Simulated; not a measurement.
# Photoemission of amorphous Ge, part 2 of 6

Wanted: XPS lines and valence band of amorphous Ge, from a random start taken through short hot and cool dynamics.

DFT, PBEsol, plane-wave PAW, scalar-relativistic; PAW set soft_1.

So far: Starting point; Relaxing the atoms.

### 3. Dynamics at 2200 K

A short run with the thermostat set to 2200 K, starting from rest and too brief to equilibrate, lets the random network rearrange; the cutoff and mesh are cut down, since only a plausible structure is wanted.

input.yaml reads:

```yaml
crystal:
  lattice:
    - [10.0434948146, 0.0, 0.0]
    - [0.0, 10.0434948146, 0.0]
    - [0.0, 0.0, 10.0434948146]
  atoms:
    - { symbol: Ge, position: [1.0012486769, 0.4015522428, 1.0149466862] }
    - { symbol: Ge, position: [0.0425679552, 0.5599089981, 0.3533240592] }
    - { symbol: Ge, position: [0.7636890197, 0.1973561334, 0.8613101548] }
    - { symbol: Ge, position: [0.6235364049, 0.7604631745, 0.4222725509] }
    - { symbol: Ge, position: [0.3900046739, 0.9324419719, 0.9847123772] }
    - { symbol: Ge, position: [0.1357910142, 0.6030991876, 0.709855327] }
    - { symbol: Ge, position: [0.8152663908, 0.62476309, 0.2182227199] }
    - { symbol: Ge, position: [0.4800620129, 0.4925103362, 0.580720865] }
    - { symbol: Ge, position: [0.9721964657, 0.2969904559, 0.2633046455] }
    - { symbol: Ge, position: [0.6495545522, 0.3093558461, 1.0516455391] }
    - { symbol: Ge, position: [0.1477011896, 0.2026831423, 0.9829002511] }
    - { symbol: Ge, position: [0.9313064139, 0.3812950522, 0.741256091] }
    - { symbol: Ge, position: [0.0287097973, 0.993038201, 0.5226953547] }
    - { symbol: Ge, position: [0.7245239523, 0.275913102, 0.3182496005] }
    - { symbol: Ge, position: [0.4046270074, 1.0247414268, 0.4622732305] }
    - { symbol: Ge, position: [0.3112406095, 0.3170964073, 0.7991098027] }
    - { symbol: Ge, position: [0.5880013989, 0.0738554276, 0.6564120328] }
    - { symbol: Ge, position: [0.344363049, 0.7182354929, 0.5564188304] }
    - { symbol: Ge, position: [0.5895681121, 0.050490467, 0.269498793] }
    - { symbol: Ge, position: [0.0567763665, 0.3148419608, 0.5184836351] }
    - { symbol: Ge, position: [0.6055598574, 0.5962860866, 1.0194995705] }
    - { symbol: Ge, position: [0.3021106279, 0.2672464706, 0.2213969484] }
    - { symbol: Ge, position: [0.3801341562, 0.9161996581, 0.7191279578] }
    - { symbol: Ge, position: [0.3487593799, 0.5775351426, 0.8715634536] }
    - { symbol: Ge, position: [0.0828650533, 0.9240560579, 0.9863920069] }
    - { symbol: Ge, position: [0.0228832222, 1.0264874113, 0.2546771282] }
    - { symbol: Ge, position: [0.8170918075, 0.9615674309, 0.666876594] }
    - { symbol: Ge, position: [0.7546980204, 0.7168193909, 0.627391298] }
    - { symbol: Ge, position: [0.32463121, 0.2787630939, 0.5399612836] }
    - { symbol: Ge, position: [0.8417285416, -0.0384468723, 0.9208678058] }
    - { symbol: Ge, position: [0.4296925461, 0.1919748652, -0.0156852074] }
    - { symbol: Ge, position: [0.6379437601, 0.8700272737, 0.0364443266] }
    - { symbol: Ge, position: [0.2255472221, 0.6769739299, 0.223935511] }
    - { symbol: Ge, position: [0.1518387541, 0.0414044476, 0.7438637507] }
    - { symbol: Ge, position: [0.793116094, 0.8935497431, 0.2714702899] }
    - { symbol: Ge, position: [0.0942254669, 0.650811613, 0.9882467089] }
    - { symbol: Ge, position: [1.007991785, 0.7328127581, 0.5395015857] }
    - { symbol: Ge, position: [0.7090784302, 0.2960602526, 0.5866866661] }
    - { symbol: Ge, position: [0.2783949984, 0.9338811507, 0.2420902421] }
    - { symbol: Ge, position: [0.6823482588, 0.5160703323, 0.7661082921] }
    - { symbol: Ge, position: [0.4044293083, 0.5011965574, 0.1867276485] }
    - { symbol: Ge, position: [0.6060745255, 0.5172279479, 0.341123973] }
kpoints:
  mp_grid: { grid: [1, 1, 1] }
scf:
  occupations: { method: fermi_dirac, width: 0.1 }
  n_extra_bands: 27
hamiltonian:
  xc: pbesol
  pseudopotentials: { kind: paw, paw: { folder: soft_1 }, xc_functional: pbe }
output:
  forces: true
basis:
  ecutwfc: 320
md:
  timestep: 2.5
  n_steps: 495
  ensemble: nvt_langevin
  temperature: 2200
  seed: 2
```

Command:

```console
dft run input.yaml --threads 8 --pin off --max-ram 23552MiB --backend cpu --events-out ev --progress --plain --runs-dir out
```

Numbers of over 12 decimals in the logs are rounded to 6 here.

Output:

```text
Warning: md: disabling space-group detection — thermal motion breaks the input geometry's symmetry, so no spatial operation reduces the k-mesh or symmetrises the density; time reversal is kept, so that k and −k are solved as one point where they differ and the mesh holds both, and exact exchange and, on two spinor components, a DFT+U term hold to it where the run has them: on two components no moment then forms, and  [...]
[...]
Crystal: 42 atoms, lattice volume = 1013.105 Å³
Basis set: ecut = 320 eV, 13205 PW (Γ), exchange–correlation on 120×120×120 points (8 copies of the dense FFT grid, shifted against one another)
Bands: 321, of which v1, the nominal top of the filled ones, is band 294 counted from 1 (293 counted from 0)
Symmetry: 1 space group operations
k-points: 1
[...]
SCF iter   1: F=—  HF=-178642.833797 eV  |F-HF|=—  |Δ(HF+E_count)|=         —  Δρ=2.04e-2  dr2=4.02e0  ethr=3.10e-3  ⟨swp⟩=6.0  Hψ=1177  notcnv=0
[...]
SCF iter  11: F=-178642.021902 eV  HF=-178642.021902 eV  |F-HF|=7.86e-9  |Δ(HF+E_count)|=   2.27e-9  Δρ=8.32e-7  dr2=1.31e-8  ethr=7.14e-12  ⟨swp⟩=4.0  Hψ=966  notcnv=0
SCF 1 converged in 11 iterations: F = -178642.021902 eV  dr2 = 1.31e-8
[...]
md step     0: t =     0.00 fs  T =     0.0 K  F+E_penalty+E_count = -178642.02190189 eV  E_kin = 0.000000 eV  (11 SCF iters)
[...]
SCF iter   6: F=-178642.021342 eV  HF=-178642.021342 eV  |F-HF|=1.43e-8  |Δ(HF+E_count)|=   2.81e-8  Δρ=8.31e-7  dr2=1.89e-8  ethr=7.14e-12  ⟨swp⟩=2.0  Hψ=1018  notcnv=0
SCF 2 converged in 6 iterations: F = -178642.021342 eV  dr2 = 1.89e-8
md step     1: t =     2.50 fs  T =   126.8 K  F+E_penalty+E_count = -178642.02134197 eV  E_kin = 0.688349 eV  (6 SCF iters)
[...]
SCF iter   7: F=-178642.014844 eV  HF=-178642.014844 eV  |F-HF|=1.30e-8  |Δ(HF+E_count)|=  1.75e-10  Δρ=7.51e-7  dr2=1.55e-8  ethr=7.14e-12  ⟨swp⟩=4.0  Hψ=962  notcnv=0
SCF 3 converged in 7 iterations: F = -178642.014844 eV  dr2 = 1.55e-8
md step     2: t =     5.00 fs  T =   258.8 K  F+E_penalty+E_count = -178642.01484431 eV  E_kin = 1.404891 eV  (7 SCF iters)
[... from here on, the SCF cycles and remarks between the steps are left out ...]
md step     3: t =     7.50 fs  T =   385.3 K  F+E_penalty+E_count = -178641.99970921 eV  E_kin = 2.091689 eV  (7 SCF iters)
md step     4: t =    10.00 fs  T =   443.6 K  F+E_penalty+E_count = -178641.97618536 eV  E_kin = 2.408156 eV  (7 SCF iters)
md step     5: t =    12.50 fs  T =   486.6 K  F+E_penalty+E_count = -178641.93994782 eV  E_kin = 2.641922 eV  (6 SCF iters)
md step     6: t =    15.00 fs  T =   539.6 K  F+E_penalty+E_count = -178641.89174427 eV  E_kin = 2.929659 eV  (6 SCF iters)
md step     7: t =    17.50 fs  T =   614.4 K  F+E_penalty+E_count = -178641.82604086 eV  E_kin = 3.335461 eV  (6 SCF iters)
md step     8: t =    20.00 fs  T =   710.1 K  F+E_penalty+E_count = -178641.73484286 eV  E_kin = 3.854990 eV  (6 SCF iters)
md step     9: t =    22.50 fs  T =   838.5 K  F+E_penalty+E_count = -178641.61586863 eV  E_kin = 4.552402 eV  (6 SCF iters)
md step    10: t =    25.00 fs  T =   899.6 K  F+E_penalty+E_count = -178641.47195055 eV  E_kin = 4.883656 eV  (8 SCF iters)
md step    11: t =    27.50 fs  T =   920.6 K  F+E_penalty+E_count = -178641.30738695 eV  E_kin = 4.998057 eV  (6 SCF iters)
md step    12: t =    30.00 fs  T =   934.0 K  F+E_penalty+E_count = -178641.12919225 eV  E_kin = 5.070510 eV  (6 SCF iters)
md step    13: t =    32.50 fs  T =  1009.6 K  F+E_penalty+E_count = -178640.92778956 eV  E_kin = 5.480778 eV  (6 SCF iters)
md step    14: t =    35.00 fs  T =   975.7 K  F+E_penalty+E_count = -178640.69905161 eV  E_kin = 5.296919 eV  (6 SCF iters)
md step    15: t =    37.50 fs  T =   968.5 K  F+E_penalty+E_count = -178640.46526651 eV  E_kin = 5.257675 eV  (6 SCF iters)
md step    16: t =    40.00 fs  T =  1084.8 K  F+E_penalty+E_count = -178640.22185309 eV  E_kin = 5.889132 eV  (6 SCF iters)
md step    17: t =    42.50 fs  T =  1055.0 K  F+E_penalty+E_count = -178639.97410462 eV  E_kin = 5.727481 eV  (6 SCF iters)
md step    18: t =    45.00 fs  T =   974.7 K  F+E_penalty+E_count = -178639.75009595 eV  E_kin = 5.291383 eV  (5 SCF iters)
md step    19: t =    47.50 fs  T =   970.0 K  F+E_penalty+E_count = -178639.55365234 eV  E_kin = 5.266142 eV  (6 SCF iters)
md step    20: t =    50.00 fs  T =  1006.9 K  F+E_penalty+E_count = -178639.36676276 eV  E_kin = 5.466276 eV  (7 SCF iters)
md step    21: t =    52.50 fs  T =  1074.1 K  F+E_penalty+E_count = -178639.18501679 eV  E_kin = 5.831275 eV  (6 SCF iters)
md step    22: t =    55.00 fs  T =  1144.1 K  F+E_penalty+E_count = -178639.01525986 eV  E_kin = 6.211217 eV  (6 SCF iters)
md step    23: t =    57.50 fs  T =  1242.6 K  F+E_penalty+E_count = -178638.83724034 eV  E_kin = 6.745842 eV  (6 SCF iters)
md step    24: t =    60.00 fs  T =  1305.6 K  F+E_penalty+E_count = -178638.65003871 eV  E_kin = 7.088183 eV  (5 SCF iters)
md step    25: t =    62.50 fs  T =  1276.6 K  F+E_penalty+E_count = -178638.46441312 eV  E_kin = 6.930770 eV  (6 SCF iters)
md step    26: t =    65.00 fs  T =  1295.1 K  F+E_penalty+E_count = -178638.29576840 eV  E_kin = 7.030939 eV  (6 SCF iters)
md step    27: t =    67.50 fs  T =  1285.4 K  F+E_penalty+E_count = -178638.16820112 eV  E_kin = 6.978110 eV  (6 SCF iters)
md step    28: t =    70.00 fs  T =  1276.8 K  F+E_penalty+E_count = -178638.07136207 eV  E_kin = 6.931702 eV  (6 SCF iters)
md step    29: t =    72.50 fs  T =  1233.7 K  F+E_penalty+E_count = -178638.01522341 eV  E_kin = 6.697461 eV  (6 SCF iters)
md step    30: t =    75.00 fs  T =  1349.4 K  F+E_penalty+E_count = -178638.01128491 eV  E_kin = 7.325672 eV  (7 SCF iters)
md step    31: t =    77.50 fs  T =  1441.9 K  F+E_penalty+E_count = -178638.03992885 eV  E_kin = 7.827898 eV  (5 SCF iters)
md step    32: t =    80.00 fs  T =  1604.8 K  F+E_penalty+E_count = -178638.11555790 eV  E_kin = 8.712519 eV  (6 SCF iters)
md step    33: t =    82.50 fs  T =  1763.7 K  F+E_penalty+E_count = -178638.20562195 eV  E_kin = 9.575240 eV  (6 SCF iters)
md step    34: t =    85.00 fs  T =  1826.0 K  F+E_penalty+E_count = -178638.25258109 eV  E_kin = 9.913009 eV  (6 SCF iters)
md step    35: t =    87.50 fs  T =  1827.7 K  F+E_penalty+E_count = -178638.24700704 eV  E_kin = 9.922524 eV  (6 SCF iters)
md step    36: t =    90.00 fs  T =  1883.4 K  F+E_penalty+E_count = -178638.19096420 eV  E_kin = 10.224749 eV  (6 SCF iters)
md step    37: t =    92.50 fs  T =  1866.3 K  F+E_penalty+E_count = -178638.08389192 eV  E_kin = 10.131834 eV  (6 SCF iters)
md step    38: t =    95.00 fs  T =  1912.7 K  F+E_penalty+E_count = -178637.92932730 eV  E_kin = 10.383996 eV  (6 SCF iters)
md step    39: t =    97.50 fs  T =  1805.6 K  F+E_penalty+E_count = -178637.74831390 eV  E_kin = 9.802370 eV  (5 SCF iters)
[...]
md step    78: t =   195.00 fs  T =  1724.9 K  F+E_penalty+E_count = -178634.54432743 eV  E_kin = 9.364417 eV  (6 SCF iters)
md step    79: t =   197.50 fs  T =  1689.4 K  F+E_penalty+E_count = -178634.59539397 eV  E_kin = 9.171418 eV  (6 SCF iters)
md step    80: t =   200.00 fs  T =  1669.3 K  F+E_penalty+E_count = -178634.63095252 eV  E_kin = 9.062426 eV  (7 SCF iters)
md step    81: t =   202.50 fs  T =  1657.6 K  F+E_penalty+E_count = -178634.63689970 eV  E_kin = 8.998734 eV  (6 SCF iters)
md step    82: t =   205.00 fs  T =  1667.0 K  F+E_penalty+E_count = -178634.60341379 eV  E_kin = 9.049896 eV  (6 SCF iters)
md step    83: t =   207.50 fs  T =  1732.8 K  F+E_penalty+E_count = -178634.53313970 eV  E_kin = 9.407488 eV  (5 SCF iters)
md step    84: t =   210.00 fs  T =  1696.7 K  F+E_penalty+E_count = -178634.43357259 eV  E_kin = 9.211169 eV  (6 SCF iters)
md step    85: t =   212.50 fs  T =  1702.5 K  F+E_penalty+E_count = -178634.31208309 eV  E_kin = 9.242980 eV  (6 SCF iters)
md step    86: t =   215.00 fs  T =  1738.9 K  F+E_penalty+E_count = -178634.15152807 eV  E_kin = 9.440212 eV  (6 SCF iters)
md step    87: t =   217.50 fs  T =  1777.4 K  F+E_penalty+E_count = -178633.93791603 eV  E_kin = 9.649564 eV  (6 SCF iters)
md step    88: t =   220.00 fs  T =  1742.1 K  F+E_penalty+E_count = -178633.68817567 eV  E_kin = 9.457884 eV  (6 SCF iters)
SCF iter   1: F=—  HF=-178633.439136 eV  |F-HF|=—  |Δ(HF+E_count)|=         —  Δρ=2.24e-4  dr2=4.06e-4  ethr=4.11e-7  ⟨swp⟩=4.0  Hψ=1241  notcnv=0
[...]
SCF iter   6: F=-178633.438822 eV  HF=-178633.438822 eV  |F-HF|=9.37e-9  |Δ(HF+E_count)|=   2.09e-8  Δρ=6.68e-7  dr2=1.19e-8  ethr=7.14e-12  ⟨swp⟩=4.0  Hψ=935  notcnv=0
SCF 90 converged in 6 iterations: F = -178633.438822 eV  dr2 = 1.19e-8
md step    89: t =   222.50 fs  T =  1680.1 K  F+E_penalty+E_count = -178633.43882222 eV  E_kin = 9.121004 eV  (6 SCF iters)
[...]
SCF iter   1: F=—  HF=-178633.193308 eV  |F-HF|=—  |Δ(HF+E_count)|=         —  Δρ=1.19e-3  dr2=1.21e-2  ethr=2.07e-6  ⟨swp⟩=2.0  Hψ=1342  notcnv=0
preco
```

It took 23 min on 8 threads of Arm Neoverse V1, shared host; peak memory 1.1 GiB.

The trajectory, sampled:

```csv
time (fs),T (K),potential (meV/atom)
0.0,0,0.0
82.5,1764,90.9
165.0,1677,205.0
247.5,1695,220.9
330.0,2074,216.0
412.5,2047,228.9
495.0,2363,225.3
577.5,1896,231.4
660.0,1728,256.7
742.5,1997,247.1
825.0,1884,224.9
907.5,1918,208.6
990.0,1725,226.3
1072.5,2429,255.7
1155.0,2851,229.5
1237.5,2896,236.4
```

Mean square displacement at the end: Ge 4.0 Å².

From the last frames. Table of pair distribution g(r), Ge–Ge by r; read off at these points:

r (Å), pair distribution g(r), Ge–Ge and a bar:
```
     0.04       0.00 
     0.19       0.00 
     0.34       0.00 
     0.49       0.00 
     0.71       0.00 
     0.86       0.00 
     1.01       0.00 
     1.16       0.00 
     1.31       0.00 
     1.46       0.00 
     1.61       0.00 
     1.76       0.00 
     1.99       0.00 
     2.14       0.20 ###
     2.29       0.20 ###
     2.44       0.41 ######
     2.59       1.50 ######################
     2.74       1.97 #############################
     2.89       2.01 ##############################
     3.11       1.38 #####################
     3.26       1.42 #####################
     3.41       1.18 ##################
     3.56       0.68 ##########
     3.71       0.73 ###########
     3.79       1.23 ##################
     3.86       0.81 ############
     4.01       0.99 ###############
     4.24       1.07 ################
     4.39       0.77 ###########
     4.54       0.87 #############
     4.69       0.89 #############
     4.84       1.09 ################
     4.99       1.10 ################
     5.14       0.99 ###############
     5.29       0.97 ##############
     5.51       1.17 #################
     5.66       0.71 ###########
     5.81       0.97 ##############
     5.96       0.91 ##############
```

Beyond half the shortest lattice vector, 5.0 Å, g(r) counts periodic images.

This step gave:

```yaml
free_energy: -178632.0947 eV
energy_at_zero_smearing: -178631.8611 eV
smearing_term_ts: 0.4672 eV
fermi_energy: 7.698 eV
gap_by_band_count: 0.09145 eV
```

(Part 2 of 6 ends here.)

[Logs are printed without paths, hosts, clocks, repeated set-up lines and the standing remarks that a program may print on its own settings, such as how far it seeks lower states.]

[Hosts, paths, dates, database ids (printed as entryN), source tags and the programs' standing remarks are cut or masked in the printed files.]

[Maps of the electrostatic potential energy from the program leave out the sawtooth potential of an applied field or a dipole correction, so their vacuum need not be flat; work functions include it.]
